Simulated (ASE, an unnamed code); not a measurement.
# Structural relaxation of h-BN/fluorographene heterobilayer (74 atoms)

How does h-BN/fluorographene heterobilayer (74 atoms) relax, and what do bonds, charges and levels look like afterwards?

Program: the unnamed code. Level of theory: Kohn-Sham DFT, PBE+D4, PAW (set soft_2), plane waves. Results are calculated unless marked as measured.

### 1. The structure

The cell holds 74 atoms: 13 B, 13 N, 24 C and 24 F. Its edges and angles: a = 9.018 Å, b = 9.017 Å, c = 22.150 Å, α = 90.0°, β = 90.0°, γ = 120.0°. It derives from BN and CF. 13 cells of h-BN (a = 2.504 Å, strained -0.12 %) and 12 cells of fluorographene (a = 2.6 Å, +0.12 %) on one hexagonal cell, twist 16.10 deg; facing planes 2.91 Å apart; 16 Å of vacuum; displaced by a Gaussian of 0.01 Å. Regions: layer 1, 26 atoms (13 B and 13 N); layer 2, 48 atoms (24 C and 24 F). Vacuum lies along c.

### 2. Single point at the start

The forces at the start show how far the geometry lies from a minimum of this functional.

File input.yaml:

```yaml
crystal:
  lattice:
    - [9.0175, 0.0, 0.0]
    - [-4.50875, 7.80938, 0.0]
    - [0.0, 0.0, 22.15]
  atoms:
    - { symbol: B, position: [0.25813, 0.89916, 0.36088] }
    - { symbol: "N", position: [0.2019, 0.71869, 0.36073] }
    - { symbol: B, position: [0.33484, 0.66657, 0.36129] }
    - { symbol: "N", position: [0.28232, 0.48672, 0.36123] }
    [... 64 atom lines left out ...]
    - { symbol: F, position: [0.34422, 0.6778, 0.49255] }
    - { symbol: F, position: [0.34932, 0.51487, 0.63805] }
    - { symbol: C, position: [0.34916, 0.18318, 0.55546] }
    - { symbol: C, position: [0.34781, 0.01388, 0.57684] }
    - { symbol: F, position: [0.34726, 0.1792, 0.49289] }
    - { symbol: F, position: [0.34773, 0.01284, 0.6386] }
kpoints:
  mp_grid: { grid: [2, 2, 1] }
hamiltonian:
  xc: pbe
  dispersion: d4
scf:
  occupations: { method: gaussian, width: 0.025 }
output:
  forces: true
  populations: intrinsic
  dos:
    method: { smearing: { sigma: 0.08 } }
    de: 0.1
    projected:
      site_lists:
        B: [B]
        C: [C]
        F: [F]
        "N": ["N"]
        layer_1: [0, 1, 2, 3, 4, 5, 6, 7, 8, 9, 10, 11, 12, 13, 14, 15, 16, 17, 18, 19, 20, 21, 22, 23, 24, 25]
        layer_2: [26, 27, 28, 29, 30, 31, 32, 33, 34, 35, 36, 37, 38, 39, 40, 41, 42, 43, 44, 45, 46, 47, 48, 49, 50, 51, 52, 53, 54, 55, 56, 57, 58, 59, 60, 61, 62, 63, 64, 65, 66, 67, 68, 69, 70, 71, 72, 73]
  eigenvalues: true
```

The run is started by

```
> dft run input.yaml --threads 8 --pin off --max-ram 15872MiB --backend cpu --events-out ev --progress --plain --runs-dir out
```

Elapsed: 11 s, on 8 threads of AMD EPYC 9R45, shared host; peak memory 7 GiB.

Numbers from this run:

```
free energy                                      : -32454.3370 eV
free energy per atom                             : -438.5721 eV/atom
SCF cycles                                       : 9
r.m.s. force component                           : 0.3996 eV/Å
longest force                                    : 2.021 eV/Å
Fermi energy                                     : -0.4607 eV
gap (highest filled to lowest empty level) : 1.485 eV
```

The r.m.s. force component of 0.40 eV/Å sets the starting point.

Length of the force by element:

| element | coordination | atoms | mean length of the force (eV/Å) | spread | least | most |
| --- | --- | --- | --- | --- | --- | --- |
| B | all | 13 | 0.697 | 0.283 | 0.197 | 1.31 |
| C | all | 24 | 0.748 | 0.305 | 0.239 | 1.42 |
| F | all | 24 | 0.320 | 0.189 | 0.0919 | 0.950 |
| N | all | 13 | 0.690 | 0.474 | 0.187 | 2.02 |

### 3. Relaxation

The atoms are relaxed in the fixed cell, aiming at the force tolerance of the input.

input.yaml, the sections that differ from step 2:

```yaml
output:
  forces: true
relax:
  f_tol: 0.03
  max_steps: 104
# crystal, kpoints, hamiltonian, scf: as in step 2
```

Elapsed: 16 s, on 8 threads; peak memory 6.9 GiB.

Step by step:

| step | energy less that of the first step (eV) | largest force component (eV/Å) |
| --- | --- | --- |
| 1 | 0.0000 | 2.0181 |
| 2 | -0.3260 | 1.0551 |
| 3 | -0.4121 | 0.0272 |
| 4 | -0.4121 | 0.0277 |

The atoms that moved most (Å):

| atom | dx | dy | dz | length |
| --- | --- | --- | --- | --- |
| B15 | 0.001 | -0.001 | -0.180 | 0.180 |
| B5 | 0.005 | -0.012 | -0.166 | 0.167 |
| N22 | 0.011 | -0.008 | -0.164 | 0.165 |
| N18 | 0.002 | -0.003 | -0.163 | 0.163 |
| B25 | 0.012 | 0.006 | -0.162 | 0.162 |
| N16 | 0.001 | -0.004 | -0.159 | 0.159 |
| N20 | -0.008 | 0.007 | -0.157 | 0.158 |
| B3 | -0.015 | 0.003 | -0.155 | 0.156 |

The relaxation changed the energy by -5.57 meV/atom, and atoms moved by 0.11 Å r.m.s., 0.18 Å at most.

### 4. Structure statistics after relaxation

Bonds before and after, by the cutoffs listed below:

| pair | bonds before | bonds after | mean before (Å) | mean after (Å) | spread before (Å) | spread after (Å) |
| --- | --- | --- | --- | --- | --- | --- |
| C-C | 36 | 36 | 1.580 | 1.581 | 0.016 | 0.000 |
| C-F | 24 | 24 | 1.375 | 1.371 | 0.012 | 0.000 |
| B-N | 39 | 39 | 1.444 | 1.444 | 0.014 | 0.000 |

Normalised to the volume that the atoms fill. Pair distribution functions g(r), in bins of 0.2 Å:

| r (Å) | total | C-C | C-F | C-B | C-N | F-F | F-B |
| --- | --- | --- | --- | --- | --- | --- | --- |
| 1.30 | 1.09 | 0.00 | 5.20 | 0.00 | 0.00 | 0.00 | 0.00 |
| 1.50 | 2.90 | 11.85 | 0.00 | 0.00 | 0.00 | 0.00 | 0.00 |
| 1.70 | 0.00 | 0.00 | 0.00 | 0.00 | 0.00 | 0.00 | 0.00 |
| 1.90 | 0.00 | 0.00 | 0.00 | 0.00 | 0.00 | 0.00 | 0.00 |
| 2.10 | 0.00 | 0.00 | 0.00 | 0.00 | 0.00 | 0.00 | 0.00 |
| 2.30 | 1.09 | 0.00 | 5.20 | 0.00 | 0.00 | 0.00 | 0.00 |
| 2.50 | 1.05 | 0.00 | 0.00 | 0.00 | 0.00 | 0.00 | 0.00 |
| 2.70 | 1.79 | 8.55 | 0.00 | 0.00 | 0.00 | 8.55 | 0.00 |
| 2.90 | 1.85 | 0.00 | 6.85 | 0.00 | 0.00 | 0.00 | 0.00 |
| 3.10 | 0.35 | 3.21 | 0.00 | 0.00 | 0.00 | 0.00 | 0.08 |
| 3.30 | 0.16 | 0.00 | 0.00 | 0.00 | 0.00 | 0.00 | 0.70 |
| 3.50 | 0.86 | 0.00 | 2.37 | 0.00 | 0.00 | 2.30 | 0.50 |
| 3.70 | 0.18 | 0.00 | 0.00 | 0.00 | 0.00 | 0.00 | 0.77 |
| 3.90 | 0.53 | 0.00 | 0.00 | 0.00 | 0.00 | 0.00 | 0.30 |
| 4.10 | 0.56 | 3.62 | 0.00 | 0.00 | 0.00 | 0.00 | 0.77 |
| 4.30 | 1.09 | 0.00 | 3.07 | 0.00 | 0.00 | 0.00 | 0.36 |
| 4.50 | 0.95 | 2.87 | 0.00 | 0.25 | 0.25 | 4.37 | 0.56 |
| 4.70 | 0.71 | 0.00 | 2.63 | 0.41 | 0.41 | 0.00 | 0.28 |
| 4.90 | 0.23 | 0.00 | 0.00 | 0.47 | 0.47 | 0.00 | 0.53 |
| 5.10 | 0.76 | 0.00 | 0.00 | 0.69 | 0.69 | 2.23 | 0.44 |
| 5.30 | 1.38 | 2.15 | 2.04 | 0.78 | 0.78 | 2.15 | 0.32 |
| 5.50 | 0.53 | 2.00 | 0.00 | 0.89 | 0.89 | 0.00 | 0.52 |
| 5.70 | 0.67 | 0.00 | 1.79 | 0.60 | 0.60 | 0.00 | 0.23 |
| 5.90 | 0.28 | 0.00 | 0.00 | 0.80 | 0.80 | 0.00 | 0.43 |
| 6.10 | 0.31 | 0.81 | 0.00 | 0.61 | 0.67 | 0.00 | 0.37 |
| 6.30 | 0.71 | 0.00 | 0.74 | 0.74 | 0.68 | 1.47 | 0.32 |
| 6.50 | 0.44 | 1.36 | 0.00 | 0.62 | 0.62 | 0.00 | 0.68 |
| 6.70 | 0.57 | 0.00 | 0.00 | 0.57 | 0.57 | 0.00 | 0.59 |

Bonds by pair of elements; cutoffs follow the first minimum of g(r), held within bounds set by covalent radii, and pairs that aren't listed don't count as bonded:

| pair A-B | cutoff (Å) | bonds | mean length (Å) | spread (Å) | shortest (Å) | B about A | A about B |
| --- | --- | --- | --- | --- | --- | --- | --- |
| C-C | 1.85 | 36 | 1.58 | 0 | 1.58 | 3 | 3 |
| C-F | 1.62 | 24 | 1.37 | 0 | 1.37 | 1 | 1 |
| B-N | 1.82 | 39 | 1.44 | 0 | 1.44 | 3 | 3 |

How many atoms have how many bonded neighbours:

| element | mean | 1 | 3 | 4 |
| --- | --- | --- | --- | --- |
| B | 3 | 0 | 13 | 0 |
| C | 4 | 0 | 0 | 24 |
| F | 1 | 24 | 0 | 0 |
| N | 3 | 0 | 13 | 0 |

Bond angles, per cent of each kind in bins of 5°:

| angle (°) | C-C-C | C-C-F | B-N-B | N-B-N |
| --- | --- | --- | --- | --- |
| 105–110 | 0.0 | 100.0 | 0.0 | 0.0 |
| 110–115 | 100.0 | 0.0 | 0.0 | 0.0 |
| 115–120 | 0.0 | 0.0 | 51.3 | 48.7 |
| 120–125 | 0.0 | 0.0 | 48.7 | 51.3 |

Bond angles (no mean is given where the spread exceeds 20°):

| angle | count | mean (°) | spread (°) |
| --- | --- | --- | --- |
| C-C-C | 72 | 111 | 0 |
| C-C-F | 72 | 108 | 0 |
| B-N-B | 39 | 120 | 0 |
| N-B-N | 39 | 120 | 0 |

By these cutoffs all B atoms have 3, all C atoms have 4, all F atoms have 1 and all N atoms have 3 bonded neighbours.

### 5. Single point at the relaxed geometry

The electronic structure is read at the final geometry, in a run of its own.

File input.yaml:

```yaml
crystal:
  lattice:
    - [9.0175, 0.0, 0.0]
    - [-4.50875, 7.80938, 0.0]
    - [0.0, 0.0, 22.15]
  atoms:
    - { symbol: B, position: [0.25642, 0.89771, 0.35429] }
    - { symbol: "N", position: [0.20515, 0.71822, 0.35434] }
    - { symbol: B, position: [0.33335, 0.66695, 0.35428] }
    - { symbol: "N", position: [0.28206, 0.48748, 0.35431] }
    [... 64 atom lines left out ...]
    - { symbol: F, position: [0.34709, 0.68033, 0.49637] }
    - { symbol: F, position: [0.34705, 0.51357, 0.64236] }
    - { symbol: C, position: [0.34703, 0.18025, 0.55822] }
    - { symbol: C, position: [0.34704, 0.01359, 0.58045] }
    - { symbol: F, position: [0.34719, 0.18031, 0.49633] }
    - { symbol: F, position: [0.34714, 0.01357, 0.64235] }
kpoints:
  mp_grid: { grid: [2, 2, 1] }
hamiltonian:
  xc: pbe
  dispersion: d4
scf:
  occupations: { method: gaussian, width: 0.025 }
output:
  forces: true
  populations: true
  dos:
    method: { smearing: { sigma: 0.15 } }
    de: 0.1
    projected:
      site_lists:
        B: [B]
        C: [C]
        F: [F]
        "N": ["N"]
        layer_1: [0, 1, 2, 3, 4, 5, 6, 7, 8, 9, 10, 11, 12, 13, 14, 15, 16, 17, 18, 19, 20, 21, 22, 23, 24, 25]
        layer_2: [26, 27, 28, 29, 30, 31, 32, 33, 34, 35, 36, 37, 38, 39, 40, 41, 42, 43, 44, 45, 46, 47, 48, 49, 50, 51, 52, 53, 54, 55, 56, 57, 58, 59, 60, 61, 62, 63, 64, 65, 66, 67, 68, 69, 70, 71, 72, 73]
  eigenvalues: true
  write_density: true
  write_potential: true
  volumetric_format: npy
  elf: true
```

The job ended after 11 s (8 threads; peak memory 7 GiB; 85 s of CPU time).

The program notes that the exchange-correlation potential is rough where the density is thin.

Read from the output:

| Property | Result |
| --- | --- |
| free energy | -32454.7491 eV |
| free energy per atom | -438.5777 eV/atom |
| SCF cycles | 9 |
| r.m.s. force component | 0.00711 eV/Å |
| longest force | 0.03066 eV/Å |
| Fermi energy | -0.452 eV |
| gap (highest filled to lowest empty level) | 1.647 eV |
| potential in mid-vacuum, over the Fermi level | 5.317 eV |
| potential 4.5 Å over the upper face | 5.31 eV |
| potential 4.5 Å under the lower face | 5.325 eV |
| spilling of the projection | 0.007343 |

Löwdin charges by element (they lack the spilled electrons, 0.037 e an atom on average):

| element | coordination | atoms | mean charge (e) | spread | least | most |
| --- | --- | --- | --- | --- | --- | --- |
| B | all | 13 | 0.415 | 2.0e-4 | 0.415 | 0.416 |
| C | all | 24 | 0.290 | 9.0e-4 | 0.289 | 0.291 |
| F | all | 24 | -0.214 | 0.0022 | -0.216 | -0.212 |
| N | all | 13 | -0.348 | 0 | -0.348 | -0.348 |

By region:

| region | atoms | mean length of the force (eV/Å) |
| --- | --- | --- |
| layer 1 | 26 | 0.005 |
| layer 2 | 48 | 0.013 |

States in the cell by windows of 1 eV, zero at the Fermi level; the larger projections on atomic orbitals stand beside the total:

| from (eV) | to (eV) | total | layer 2 | F p | layer 1 | C p | N p | B p |
| --- | --- | --- | --- | --- | --- | --- | --- | --- |
| -14 | -13 | 1.6 | 1.6 | 0.2 | 0.0 | 0.8 | 0.0 | 0.0 |
| -13 | -12 | 9.0 | 8.9 | 2.0 | 0.0 | 4.4 | 0.0 | 0.0 |
| -12 | -11 | 10.2 | 10.0 | 5.9 | 0.0 | 2.1 | 0.0 | 0.0 |
| -11 | -10 | 15.8 | 15.6 | 8.1 | 0.0 | 6.0 | 0.0 | 0.0 |
| -10 | -9 | 31.2 | 28.0 | 15.9 | 3.0 | 10.6 | 2.0 | 0.3 |
| -9 | -8 | 26.5 | 17.7 | 9.1 | 8.7 | 8.1 | 5.6 | 1.6 |
| -8 | -7 | 23.4 | 16.2 | 11.0 | 7.1 | 4.9 | 4.6 | 1.1 |
| -7 | -6 | 38.0 | 35.1 | 31.4 | 2.6 | 2.5 | 1.8 | 0.4 |
| -6 | -5 | 38.9 | 22.6 | 20.6 | 15.9 | 1.5 | 10.3 | 4.3 |
| -5 | -4 | 21.9 | 13.3 | 10.0 | 8.5 | 2.8 | 5.5 | 2.9 |
| -4 | -3 | 25.7 | 14.4 | 9.1 | 11.1 | 5.1 | 7.7 | 3.0 |
| -3 | -2 | 13.1 | 3.4 | 1.6 | 9.6 | 1.8 | 7.0 | 2.6 |
| -2 | -1 | 7.9 | 0.0 | 0.0 | 7.9 | 0.0 | 6.6 | 1.3 |
| -1 | 0 | 2.9 | 0.0 | 0.0 | 2.9 | 0.0 | 2.7 | 0.2 |
| 0 | 1 | 0.5 | 0.5 | 0.1 | 0.0 | 0.3 | 0.0 | 0.0 |
| 1 | 2 | 3.0 | 2.9 | 0.7 | 0.0 | 1.9 | 0.0 | 0.0 |
| 2 | 3 | 3.6 | 3.4 | 0.7 | 0.0 | 2.4 | 0.0 | 0.0 |
| 3 | 4 | 9.9 | 9.2 | 1.6 | 0.0 | 6.5 | 0.0 | 0.0 |
| 4 | 5 | 12.4 | 3.6 | 0.7 | 7.6 | 2.7 | 0.8 | 6.6 |

Between -26 and -14 eV lie 54 more states.

The stored curve holds about 320 of the 368 electrons; the rest, give or take the few that broadening carries across the Fermi level, lie in deeper levels below its range.

The levels nearest the highest filled one (over half full), pooled over k-points and spins:

| level less the highest filled one (eV) | occupation |
| --- | --- |
| -3.0e-4 | 2 |
| -3.0e-4 | 2 |
| -3.0e-4 | 2 |
| -1.0e-4 | 2 |
| 0 | 2 |
| 0 | 2 |
| 1.65 | 0 |
| 2.56 | 0 |
| 2.56 | 0 |
| 2.56 | 0 |
| 2.56 | 0 |
| 2.56 | 0 |

Planar average of the electrostatic potential energy along the normal, with the Fermi level as zero, after a running mean with a triangular window 4 Å wide at its base:

| height (Å) | potential energy (eV) |
| --- | --- |
| 0.0 | 5.32 |
| 0.6 | 5.32 |
| 1.3 | 5.32 |
| 1.9 | 5.32 |
| 2.5 | 5.32 |
| 3.1 | 5.33 |
| 3.8 | 5.33 |
| 4.4 | 5.32 |
| 5.0 | 5.23 |
| 5.6 | 4.58 |
| 6.3 | 1.09 |
| 6.9 | -2.87 |
| 7.5 | -6.28 |
| 8.1 | -6.45 |
| 8.9 | -2.47 |
| 9.5 | 0.31 |
| 10.0 | 1.06 |
| 10.6 | -1.50 |
| 11.4 | -6.54 |
| 12.0 | -9.90 |
| 12.6 | -11.74 |
| 13.1 | -10.45 |
| 13.9 | -6.33 |
| 14.5 | -2.20 |
| 15.1 | 1.41 |
| 15.7 | 3.56 |
| 16.4 | 5.04 |
| 17.0 | 5.29 |
| 17.6 | 5.30 |
| 18.2 | 5.31 |
| 18.9 | 5.31 |
| 19.5 | 5.31 |
| 20.1 | 5.31 |
| 20.7 | 5.31 |
| 21.4 | 5.32 |
| 22.0 | 5.32 |

Mean Löwdin charges: B +0.42, C +0.29, F -0.21, N -0.35 e (they miss 0.73 % of the electrons, so they add up to more than the cell's charge). Charges this small depend on the projection, at times even in sign. The largest share in the top eV of filled states is N p (88 % of the projected weight), and in the lowest eV of empty states C p (65 % of the projected weight). The potential stands 6.13 eV above the highest filled level over the upper face and 6.15 eV under the lower one, a reading of the ionisation potential at this level on the run's k-points.

### 6. Results

| Property | Result |
| --- | --- |
| energy change in the relaxation | -5.569 meV/atom |
| r.m.s. displacement | 0.113 Å |
| largest displacement | 0.18 Å |
| free energy per atom | -438.5777 eV/atom |
| r.m.s. force component | 0.00711 eV/Å |
| gap (highest filled to lowest empty level) | 1.647 eV |
| potential in mid-vacuum, over the Fermi level | 5.317 eV |
| wall time of the 3 DFT runs | 38 s |

What this shows: Relaxation lowers the energy by 5.57 meV/atom and moves atoms by 0.11 Å r.m.s.; the r.m.s. force component goes from 0.40 to 0.0071 eV/Å, and the gap from 1.49 to 1.65 eV. By the final cutoffs no bond was broken or made. First to last step the energy falls by 0.412 eV; the largest move, 0.18 Å, is that of B15. The C-F bonds go from 1.375 Å (spread 0.012) to 1.371 Å (spread 0.000). With the cutoffs above, all B atoms have 3, all C atoms have 4, all F atoms have 1 and all N atoms have 3 bonded neighbours. Between filled and empty levels lie 1.65 eV on the run's k-points; the mesh holds the band edges only if they fold onto it, so the gap at this level can be narrower or closed, while semilocal functionals tend to narrow gaps against experiment. The potential stands 6.13 eV above the highest filled level over the upper face and 6.15 eV under the lower one, a reading of the ionisation potential at this level on the run's k-points.

[Logs are printed without paths, hosts, clocks, repeated set-up lines and the standing remarks that a program may print on its own settings, such as how far it seeks lower states.]

[Hosts, paths, dates, database ids (printed as entryN), source tags and the programs' standing remarks are cut or masked in the printed files.]
